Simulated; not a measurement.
# Simulated STM of Ag(100)-(2x1)-Fe surface alloy, part 3 of 5

What would an STM show on Ag(100)-(2x1)-Fe surface alloy at several biases?

Plane-wave DFT, PBE, built-in PAW (the session's first sound run).

So far, work function, upper face (eV): step 2 (relaxation) 4.20.

**3. Images and spectra (continued)**

Level of this step: plane-wave DFT, PBE, built-in PAW; Tersoff-Hamann images.

Spin density in the ca plane at fractional y = 0.000, with atoms of Ag and Fe within 0.2 Å of it.

Ten even steps from '0' (0.0 e/Å³) to '9' (4.8 e/Å³), each cell a mean:
```
00000000000000000000000000000000000000000000
00000000000000000000000000000000000000000000
00000000000000000000000000000000000000000000
00000000000000000000000000000000000000000000
00000000000000000000000000000000000000000000
00000000000000000000000011000000000000000000
00000000000000000000000166200000000000000000
00000000000000000000000299300000000000000000
00000000000000000000000033000000000000000000
00000000000000000000000000000000000000000000
00000000000000000000000000000000000000000000
00000000000000000000000000000000000000000000
00000000000000000000000000000000000000000000
00000000000000000000000000000000000000000000
00000000000000000000000000000000000000000000
```
Columns run along c (16.0 Å, from fractional 0.24 to 0.92 of the cell), rows up along a (5.8 Å). Atoms in or near the plane, at fractional coordinates: Ag at (0.45, 0.00), Ag at (0.45, 0.50), Ag at (0.63, 0.00), Fe at (0.62, 0.50).

Band density in the ca plane at fractional y = 0.000, with atoms of Ag and Fe within 0.2 Å of it.

Ten steps, logarithmic in the rise over the least value, from '0' (0.0 Å⁻³) to '9' (1.1 Å⁻³), each cell a mean:
```
00000000000012211000000012211000000000000000
00000000000000000000000001110000000000000000
00000000000000000000000001110000000000000000
00000000000000000000001111111000000000000000
00000000000000000000012222221000000000000000
00000000000000000000013555521000000000000000
00000000000012210000012699621000000000000000
00000000000012210000012699621000000000000000
00000000000011110000013677631000000000000000
00000000000000000000012344321000000000000000
00000000000000000000011122211000000000000000
00000000000000000000000111110000000000000000
00000000000000000000000000110000000000000000
00000000000011110000000012111000000000000000
00000000000012211000000023211000000000000000
```
Columns run along c (16.0 Å, from fractional 0.24 to 0.92 of the cell), rows up along a (5.8 Å). Atoms in or near the plane, at fractional coordinates: Ag at (0.45, 0.00), Ag at (0.45, 0.50), Ag at (0.63, 0.00), Fe at (0.62, 0.50).

Band density in the ca plane at fractional y = 0.000, with atoms of Ag and Fe within 0.2 Å of it.

Ten steps, logarithmic in the rise over the least value, from '0' (0.0 Å⁻³) to '9' (2.0 Å⁻³), each cell a mean:
```
00000000000012321110000123211100000000000000
00000001100011111110000011111000000000000000
00000011100000011110000111111000000000000000
00000011110000001110111111111000000000000000
00000011100000000000112222221000000000000000
00000000000011110000113555521000000000000000
00000000000013321000112699621000000000000000
00000000000023321000112699621000000000000000
00000000000012210000113677631000000000000000
00000001100001100000112344321000000000000000
00000011110000000001111222211000000000000000
00000011110000011110011111111000000000000000
00000011100001111110000001111000000000000000
00000000000012211110000012211100000000000000
00000000000023321100000124311100000000000000
```
Columns run along c (16.0 Å, from fractional 0.24 to 0.92 of the cell), rows up along a (5.8 Å). Atoms in or near the plane, at fractional coordinates: Ag at (0.45, 0.00), Ag at (0.45, 0.50), Ag at (0.63, 0.00), Fe at (0.62, 0.50).

By hand: a state at energy E under a flat barrier decays with κ = 0.512 √(barrier in eV) Å⁻¹. For the window at +0.3 V the mean barrier is 4.20 − (+0.15) = 4.05 eV, so κ = 1.03 Å⁻¹ for states at the zone centre; the fit gives 1.03 Å⁻¹. The two agree.

Over the biases and setpoints the corrugation runs from 0.036 to 0.31 Å.

**4. Another functional: hamiltonian.xc = "lda"**

This step: plane-wave DFT, LDA, built-in PAW; Tersoff-Hamann images, but for the change named below.

The geometry is kept and the functional is LDA; other changes against the main runs: but for the change named below files.

The input, input.yaml:

```yaml
crystal:
  lattice:
    - [5.7841334701, 0.0, 0.0]
    - [0.0, 2.8920667351, 0.0]
    - [0.0, 0.0, 23.435]
  atoms:
    - { symbol: Ag, position: [0.25, 0.5, 0.3627053552] }
    - { symbol: Ag, position: [0.75, 0.5, 0.3627053552] }
    - { symbol: Ag, position: [0.0, 0.0, 0.4499679966] }
    - { symbol: Ag, position: [0.5, 0.0, 0.4499679966] }
    - { symbol: Ag, position: [0.2495232874, 0.5, 0.5406222097] }
    - { symbol: Ag, position: [0.7504767126, 0.5, 0.5406222097] }
    - { symbol: Ag, position: [0.0, 0.0, 0.6292300709] }
    - { symbol: Fe, position: [0.5, 0.0, 0.6186395851], spin: 3.0 }
magnetization:
  spin_polarized: true
kpoints:
  mp_grid: { grid: [10, 20, 1] }
hamiltonian:
  xc: lda
scf:
  occupations: { method: fermi_dirac, width: 0.05 }
  convergence: { dr2_threshold: 1.0e-09 }
  n_extra_bands: 18
efield:
  axis: 3
  dipole_correction: true
  ramp_position: 0.97
  ramp_width: 0.06
output:
  band_densities: [{ e_range: [-1.0, 0] }, { e_range: [0, 1.0] }]
  write_potential: true
  write_density: true
  volumetric_format: npy
```

Started as:

```console
dft run input.yaml --threads 4 --pin off --max-ram 12288MiB --backend cpu --events-out ev --progress --plain --runs-dir out
```

Numbers of over 12 decimals in the logs are rounded to 6 here.

Output:

```text
[...]
Crystal: 8 atoms, lattice volume = 392.023 Å³
Basis set: ecut = 420 eV, 7657 PW (Γ)
Bands: 93, of which v1, the nominal top of the filled ones, is band 75 counted from 1 (74 counted from 0)
Symmetry: 4 space group operations
k-points: 66 of 200
[...]
Starting moments: Σ|m| = 3 μB on 1 of 8 sites
[...]
SCF iter   1: F=—  HF=-56623.988146 eV  |F-HF|=—  |Δ(HF+E_count)|=         —  Δρ=2.51e-2 (↑2.51e-2 ↓2.50e-2)  dr2=1.41e1  dr2_m=8.79e-2  M=2.921 μB ∫|m|=3.174 μB  β_m=1.00  ethr=3.10e-3  p=0.000 e·Å  D=7.54e-7 V/Å  ΔV_dip=-0.00 eV  dr2_dipole=7.92e-1  V_vac-E_F(+/−)=5.22/5.22 eV  ⟨swp⟩=7.4  Hψ=51432  notcnv=0  defer=379
[...]
SCF iter  17: F=-56622.005366 eV  HF=-56622.005366 eV  |F-HF|=2.91e-11  |Δ(HF+E_count)|=  5.82e-11  Δρ=2.95e-8 (↑7.45e-9 ↓2.95e-8)  dr2=9.27e-12  dr2_m=6.10e-13  M=3.079 μB ∫|m|=3.386 μB  ethr=1.00e-12  p=0.010 e·Å  D=4.57e-3 V/Å  ΔV_dip=-0.11 eV  dr2_dipole=1.16e-12  V_vac-E_F(+/−)=4.57/4.68 eV  ⟨swp⟩=1.0  Hψ=25147  notcnv=0
SCF 1 converged in 17 iterations: F = -56622.005366 eV  dr2 = 9.27e-12
[...]
SCF converged after 17 iterations
an eigenvalue changed by more than its tolerance at an iteration that met the thresholds in force, so the SCF went on 1 time: the last check found none over its tolerance
Magnetization: 3.0788 μB (76.0394 up, 72.9606 down)
Absolute magnetization: 3.3897 μB (∫|ρ↑−ρ↓|, with the PAW one-centre terms)
[...]
Per-site moments (μB) at R_I (Å): [(-0.00169839, 1.192978), (-0.00169839, 1.192978), (-0.00492071, 1.192978), (-0.00258853, 1.192978), (0.00530882, 1.132147), (0.00530882, 1.132147), (-0.00189554, 1.192978), (3.050085, 1.132147)]
Free energy (F): -56622.005366 eV
[...]
Internal energy: -56621.957847 eV  (E = F + TS)
E sigma→0 (E₀):  -56621.981606 eV
Entropy (-TS):   -0.047519 eV (-5.940 meV/atom)
Fermi energy:    2.675234 eV
Dipole field:    D = 0.004564 V/Å  (p = 0.009888 e·Å, saw-weighted, corrected)
Work function:   Φ+ = 4.5734 eV   Φ− = 4.6803 eV
[...]
--- Band table (eV; the first three rows and the last of 132) ---
  k-point 0 ↑: bands = [... 71 lower, 0.1870, 0.3927, 0.7938, 0.8101, 2.1712, 2.2605, 2.4860, 2.6499, ... 14 higher]
  k-point 1 ↑: bands = [... 71 lower, 0.2573, 0.3985, 0.7518, 0.7853, 2.2460, 2.3226, 2.5557, 2.7505, ... 14 higher]
  k-point 2 ↑: bands = [... 71 lower, 0.4134, 0.4542, 0.6541, 0.7265, 2.4373, 2.4864, 2.7548, 3.0334, ... 14 higher]
  k-point 65 ↓: bands = [... 71 lower, 3.0003, 3.5057, 3.5593, 3.6824, 4.0055, 4.5641, 4.6145, 4.9982, ... 14 higher]
--- Band densities, each state counted as filled ---
  window                                       electrons  max residual (eV)  cut levels
  e_range: [-1, 0]                   1.025000 + 2.790000             1.0e-6           0
  e_range: [0, 1]                    1.360000 + 3.815000             7.3e-5           0
```

The job ended after 5.4 min (4 threads of Arm Neoverse V1, shared host; peak memory 4.4 GiB; 21 min of CPU time).

Numbers from this step:

* energy at zero smearing: -56621.9816 eV
* total moment: 3.079 μB
* site moments: -0.001698, -0.001698, -0.004921, -0.002589, 0.005309, 0.005309, -0.001896, 3.050 μB
* work function, upper face: 4.573 eV
* work function, lower face: 4.680 eV
* dipole along the normal: 0.009888 e·Å
* decay constant at -1 V: 1.183 Å⁻¹
* decay constant at +1 V: 1.069 Å⁻¹
* step between the vacuum levels: -0.1070 eV

Tip height over the top atom over a1 and a2. Constant current at the density 7.957e-04 e/Å^3, sample bias -1 V.

Ten even steps from '0' (2.34 Å) to '9' (2.67 Å):
```
99976532100012356799
99876432100012346789
99876432100012346789
98875432100012345788
88765432100012345678
88765422110112245678
87764321111111234677
77654321111111234567
77654321111111234567
77654321111111234567
77654321111111234567
77654321111111234567
87764321111111234677
88765422110112245678
88765432100012345678
98875432100012345788
99876432100012346789
99876432100012346789
99976532100012356799
99976532100012356799
```
Columns: a1 from 0 to 0.95; rows upwards: a2 from 0 to 0.95.

Tip height over the top atom over a1 and a2. Constant current at the density 7.070e-04 e/Å^3, sample bias -1 V, tip polarisation 0.4 along the up spin.

Values in Å, 12 rows by 16 columns, each cell a mean:
```
2.64 2.63 2.59 2.55 2.49 2.46 2.43 2.42 2.41 2.42 2.44 2.46 2.51 2.56 2.60 2.63
2.63 2.62 2.58 2.54 2.49 2.45 2.43 2.41 2.41 2.42 2.43 2.46 2.50 2.55 2.59 2.62
2.61 2.60 2.57 2.52 2.47 2.44 2.42 2.41 2.41 2.41 2.43 2.45 2.49 2.53 2.57 2.60
2.59 2.58 2.55 2.50 2.46 2.43 2.42 2.41 2.41 2.41 2.42 2.43 2.47 2.51 2.55 2.58
2.58 2.56 2.53 2.49 2.45 2.42 2.41 2.41 2.41 2.41 2.41 2.43 2.46 2.50 2.54 2.57
2.57 2.55 2.52 2.48 2.44 2.42 2.41 2.41 2.41 2.41 2.41 2.42 2.45 2.49 2.53 2.56
2.57 2.56 2.53 2.49 2.44 2.42 2.41 2.41 2.41 2.41 2.41 2.42 2.45 2.49 2.53 2.56
2.58 2.57 2.54 2.50 2.45 2.43 2.41 2.41 2.41 2.41 2.42 2.43 2.46 2.50 2.55 2.57
2.60 2.59 2.56 2.51 2.47 2.44 2.42 2.41 2.41 2.41 2.42 2.44 2.48 2.52 2.56 2.59
2.62 2.61 2.58 2.53 2.48 2.45 2.43 2.41 2.41 2.42 2.43 2.45 2.50 2.54 2.58 2.61
2.64 2.62 2.59 2.55 2.49 2.46 2.43 2.42 2.41 2.42 2.43 2.46 2.51 2.55 2.60 2.63
2.64 2.63 2.60 2.55 2.50 2.46 2.43 2.42 2.41 2.42 2.44 2.46 2.51 2.56 2.60 2.63
```
Columns: a1 from 0 to 0.95; rows upwards: a2 from 0 to 0.95.

Tip height over the top atom over a1 and a2. Constant current at the density 1.563e-03 e/Å^3, sample bias +1 V.

Ten even steps from '0' (2.41 Å) to '9' (2.61 Å):
```
55443456899986543445
55433356899986533345
54433346789876433344
44322345788875432234
33322235688865322233
33211134677764311123
22110124567654210112
21100023566653200011
11000013566653100001
11000013566653100001
11000013566653100001
21100023566653200011
22110124567654210112
33211134677764311123
33322235688865322233
44322345788875432234
54433346789876433344
55433356899986533345
55443456899986543445
55443456899986543445
```
Columns: a1 from 0 to 0.95; rows upwards: a2 from 0 to 0.95.

Tip height over the top atom over a1 and a2. Constant current at the density 1.547e-03 e/Å^3, sample bias +1 V, tip polarisation 0.4 along the up spin.

Ten even steps from '_' (2.42 Å) to '@' (2.57 Å):
```
@@@@%%**++==++**%%@@@@@@%%**++==++**%%@@
@@%%##**====++**##@@@@@@##**++====**##%%
%%%%##++==--==++##%%@@%%##++==--==++##%%
####**==------++**%%%%%%**++------==**##
##**++==::::--==**######**==--::::==++**
**++==--::..::--++**##**++--::..::--==++
++++--::......--==******==--......::--++
====--..____..::==++++++==::..____..--==
==--::..______::--++++++--::______..::--
==--::..______::--++++++--::______..::--
==--::..______::--++++++--::______..::--
====--..____..::==++++++==::..____..--==
++++--::......--==******==--......::--++
**++==--::..::--++**##**++--::..::--==++
##**++==::::--==**######**==--::::==++**
####**==------++**%%%%%%**++------==**##
%%%%##++==--==++##%%@@%%##++==--==++##%%
@@%%##**====++**##@@@@@@##**++====**##%%
@@@@%%**++==++**%%@@@@@@%%**++==++**%%@@
@@@@%%**++==++**%%@@@@@@%%**++==++**%%@@
```
Columns: a1 from 0 to 0.95; rows upwards: a2 from 0 to 0.95.

The work function comes to 4.57 eV, +0.37 eV from the first level.

(Part 3 of 5 ends here.)

[Logs are printed without paths, hosts, clocks, repeated set-up lines and the standing remarks that a program may print on its own settings, such as how far it seeks lower states.]

[Hosts, paths, dates, database ids (printed as entryN), source tags and the programs' standing remarks are cut or masked in the printed files.]
